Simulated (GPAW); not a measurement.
# Screening of a field by 2H-WSSe monolayer, part 2 of 2

Aim: the dipole that a field along the normal induces in 2H-WSSe monolayer.

GPAW 26.7.0; GPAW, PAW setups; layer in a repeated cell with vacuum, relaxation of atoms and in-plane cell (the session's first sound run).

So far. Step 5 (In a field): The dipole is now -0.0640 e Å, against -0.037 in the run without a field.

## (8) In a field

run.py reads:

```python
import json
import numpy as np
from ase import Atoms
from gpaw import GPAW, PW
from gpaw.external import ConstantElectricField

slab = Atoms(
    ['Se', 'W', 'S'],
    positions=[
        [-0.00000, 1.87729, 8.00000],
        [0.00000, 0.00000, 9.71354],
        [-0.00000, 1.87729, 11.25149]],
    cell=[[3.25156, 0.0, 0.0], [-1.62578, 2.81593, 0.0], [0.0, 0.0, 19.2515]],
    pbc=[True, True, False])

slab.calc = GPAW(mode=PW(400), xc='PBE', kpts={'size': (12, 12, 1), 'gamma': True},
                 occupations={'name': 'fermi-dirac', 'width': 0.05}, nbands='160%',
                 convergence={'density': 1e-05}, maxiter=200,
                 poissonsolver={'dipolelayer': 'xy'},
                 external=ConstantElectricField(0.1, [0, 0, 1]),
                 symmetry={'tolerance': 1e-3}, txt='slab.txt')
result = {}
energy = slab.get_potential_energy()
fermi = slab.calc.get_fermi_level()
v = slab.calc.get_electrostatic_potential().mean((0, 1)) - fermi
n = slab.calc.get_pseudo_density().mean((0, 1))
L = slab.cell[2, 2]
z = np.arange(len(v)) * L / len(v)
low, high = slab.positions[:, 2].min(), slab.positions[:, 2].max()
below, above = np.interp([low - 5.8, high + 5.8], z, v)
slopes = [np.interp(x, z, np.gradient(v, z)) for x in (low - 5.8, high + 5.8)]
eps = np.array([[slab.calc.get_eigenvalues(k, s) for k in range(len(slab.calc.get_ibz_k_points()))]
                for s in range(slab.calc.get_number_of_spins())]) - fermi
top, bottom = eps[eps < 0].max(), eps[eps > 0].min()
dipole = slab.get_dipole_moment()[2]
print(f'energy {energy:.4f} eV, Fermi level {fermi:.4f} eV, dipole {dipole:.5f} e A')
print(f'potential 5.8 A off the faces, from the Fermi level: lower {below:.4f} eV, upper {above:.4f} eV')
print(f'slope of the potential there: lower {slopes[0]:.5f}, upper {slopes[1]:.5f} eV/A')
print(f'nearest levels on the mesh: {top:.4f} and {bottom:.4f} eV')
print('magnetic moment', round(slab.get_magnetic_moment(), 3))
result.update(energy=energy, fermi=fermi, dipole=dipole, below=below, above=above, slopes=slopes, edges=[top, bottom],
              z=z.tolist(), v=v.tolist(), n=n.tolist(), positions=slab.positions.tolist(),
              forces=slab.get_forces(apply_constraint=False).tolist(), moments=slab.get_magnetic_moments().tolist())
json.dump(result, open('result.json', 'w'))
```

Launch:

```console
$ OMP_NUM_THREADS=1 OPENBLAS_NUM_THREADS=1 python run.py
```

Wall time 1.8 min (1 thread of Arm Neoverse V1, shared host); peak memory 0.32 GiB.

Table of electrostatic potential energy of an electron (without an applied field's), less the Fermi level, planar mean by z:

z (Å), electrostatic potential energy of an electron (without an applied field's), less the Fermi level, planar mean (eV) and a bar from the least value:
```
      0.0        4.6 ##############################
      0.5        4.5 ##############################
      1.0        4.5 ##############################
      1.5        4.5 ##############################
      2.0        4.5 ##############################
      2.5        4.5 ##############################
      3.0        4.5 ##############################
      3.5        4.5 ##############################
      4.0        4.5 ##############################
      4.5        4.5 ##############################
      5.0        4.5 ##############################
      5.5        4.5 ##############################
      6.0        4.3 ##############################
      6.5        3.9 #############################
      7.0        1.6 ###########################
      7.5       -7.2 ################
      8.0      -21.7 
      8.5       -9.3 ##############
      9.0       -7.7 ################
      9.5      -20.5 #
     10.0      -18.7 ###
     10.5       -7.6 ################
     11.0      -14.2 #########
     11.5      -13.0 ##########
     12.0        0.1 #########################
     12.5        3.7 #############################
     13.0        4.5 ##############################
     13.5        4.6 ##############################
     14.0        4.7 ##############################
     14.5        4.7 ##############################
     15.0        4.7 ##############################
     15.5        4.7 ##############################
     16.0        4.7 ##############################
     16.5        4.7 ##############################
     17.0        4.7 ##############################
     17.5        4.7 ##############################
     18.0        4.7 ##############################
     18.5        4.7 ##############################
     19.0        4.7 ##############################
```

The dipole is now -0.00999 e Å, against -0.037 in the run without a field.

## (9) Field on

Edit run.py of step 8 so:

```diff
@@ -19,3 +19,3 @@
                  poissonsolver={'dipolelayer': 'xy'},
-                 external=ConstantElectricField(0.1, [0, 0, 1]),
+                 external=ConstantElectricField(0.2, [0, 0, 1]),
                  symmetry={'tolerance': 1e-3}, txt='slab.txt')
```

Elapsed: 1.8 min, on 1 thread; peak memory 0.32 GiB.

The dipole is now 0.0170 e Å, against -0.037 in the run without a field.

## (10) Field on

Edit run.py of step 9 so:

```diff
@@ -19,3 +19,3 @@
                  poissonsolver={'dipolelayer': 'xy'},
-                 external=ConstantElectricField(0.2, [0, 0, 1]),
+                 external=ConstantElectricField(0.3, [0, 0, 1]),
                  symmetry={'tolerance': 1e-3}, txt='slab.txt')
```

Run time: 1.8 min. Hardware: 1 thread; peak memory 0.32 GiB.

The dipole is now 0.0441 e Å, against -0.037 in the run without a field.

## (11) The series

The members are put on one axis.

This step: induced dipole against applied field (GPAW 26.7.0).

The dipole along the normal by field:

| field (V/Å) | dipole along the normal (e·Å) |
| --- | --- |
| -0.200 | -0.0910 |
| -0.100 | -0.0640 |
| -0.050 | -0.0505 |
| 0.000 | -0.0369 |
| 0.050 | -0.0235 |
| 0.100 | -0.00999 |
| 0.200 | 0.0170 |
| 0.300 | 0.0441 |

## (12) What came out

- work function, upper and lower face (Fermi level placed in the gap by the smearing): 4.944 and 4.213 eV
- ionisation energy from the upper face (highest filled level on the mesh): 5.80 eV
- electron affinity from the upper face (lowest empty Kohn-Sham level on the mesh): 4.10 eV
- dipole along the normal: -0.0369 e Å
- induced dipole per field: 0.270 e Å per V/Å
- out-of-plane polarisability per area, α/(ε0 A): 5.34 Å

**Reading.** The field induces 0.270 e Å per V/Å, a polarisable thickness α/(ε0 A) of 5.34 Å beside 3.25 Å between the outermost nuclei. A perfect conductor would give the distance between its two image planes; a dielectric of thickness t gives t(1 - 1/ε). The two faces differ by 0.73 eV, the step that the slab's dipole makes (e p/(ε0 A) gives 0.73 eV), so the dipole layer is needed. The levels nearest the Fermi level on the mesh lie 1.70 eV apart, so the slab is gapped there: the smearing puts the Fermi level inside the gap, and from either face the ionisation energy is the work function plus 0.85 eV. Both are Kohn-Sham levels on the mesh, and semilocal gaps are too small, so the affinity tends to come out too large and the ionisation energy too small. The induced dipole is linear in the field over this range. With elements this heavy, spin-orbit coupling can move band edges by tenths of an eV. The relaxation of atoms and cell ran in a fully periodic cell without the dipole layer, so the atoms of this polar layer felt a small spurious field. The layer's cell and atoms come from the relaxation; spin-orbit coupling and temperature are left out.

[Logs are printed without paths, hosts, clocks, repeated set-up lines and the standing remarks that a program may print on its own settings, such as how far it seeks lower states.]

[Hosts, paths, dates, database ids (printed as entryN), source tags and the programs' standing remarks are cut or masked in the printed files.]
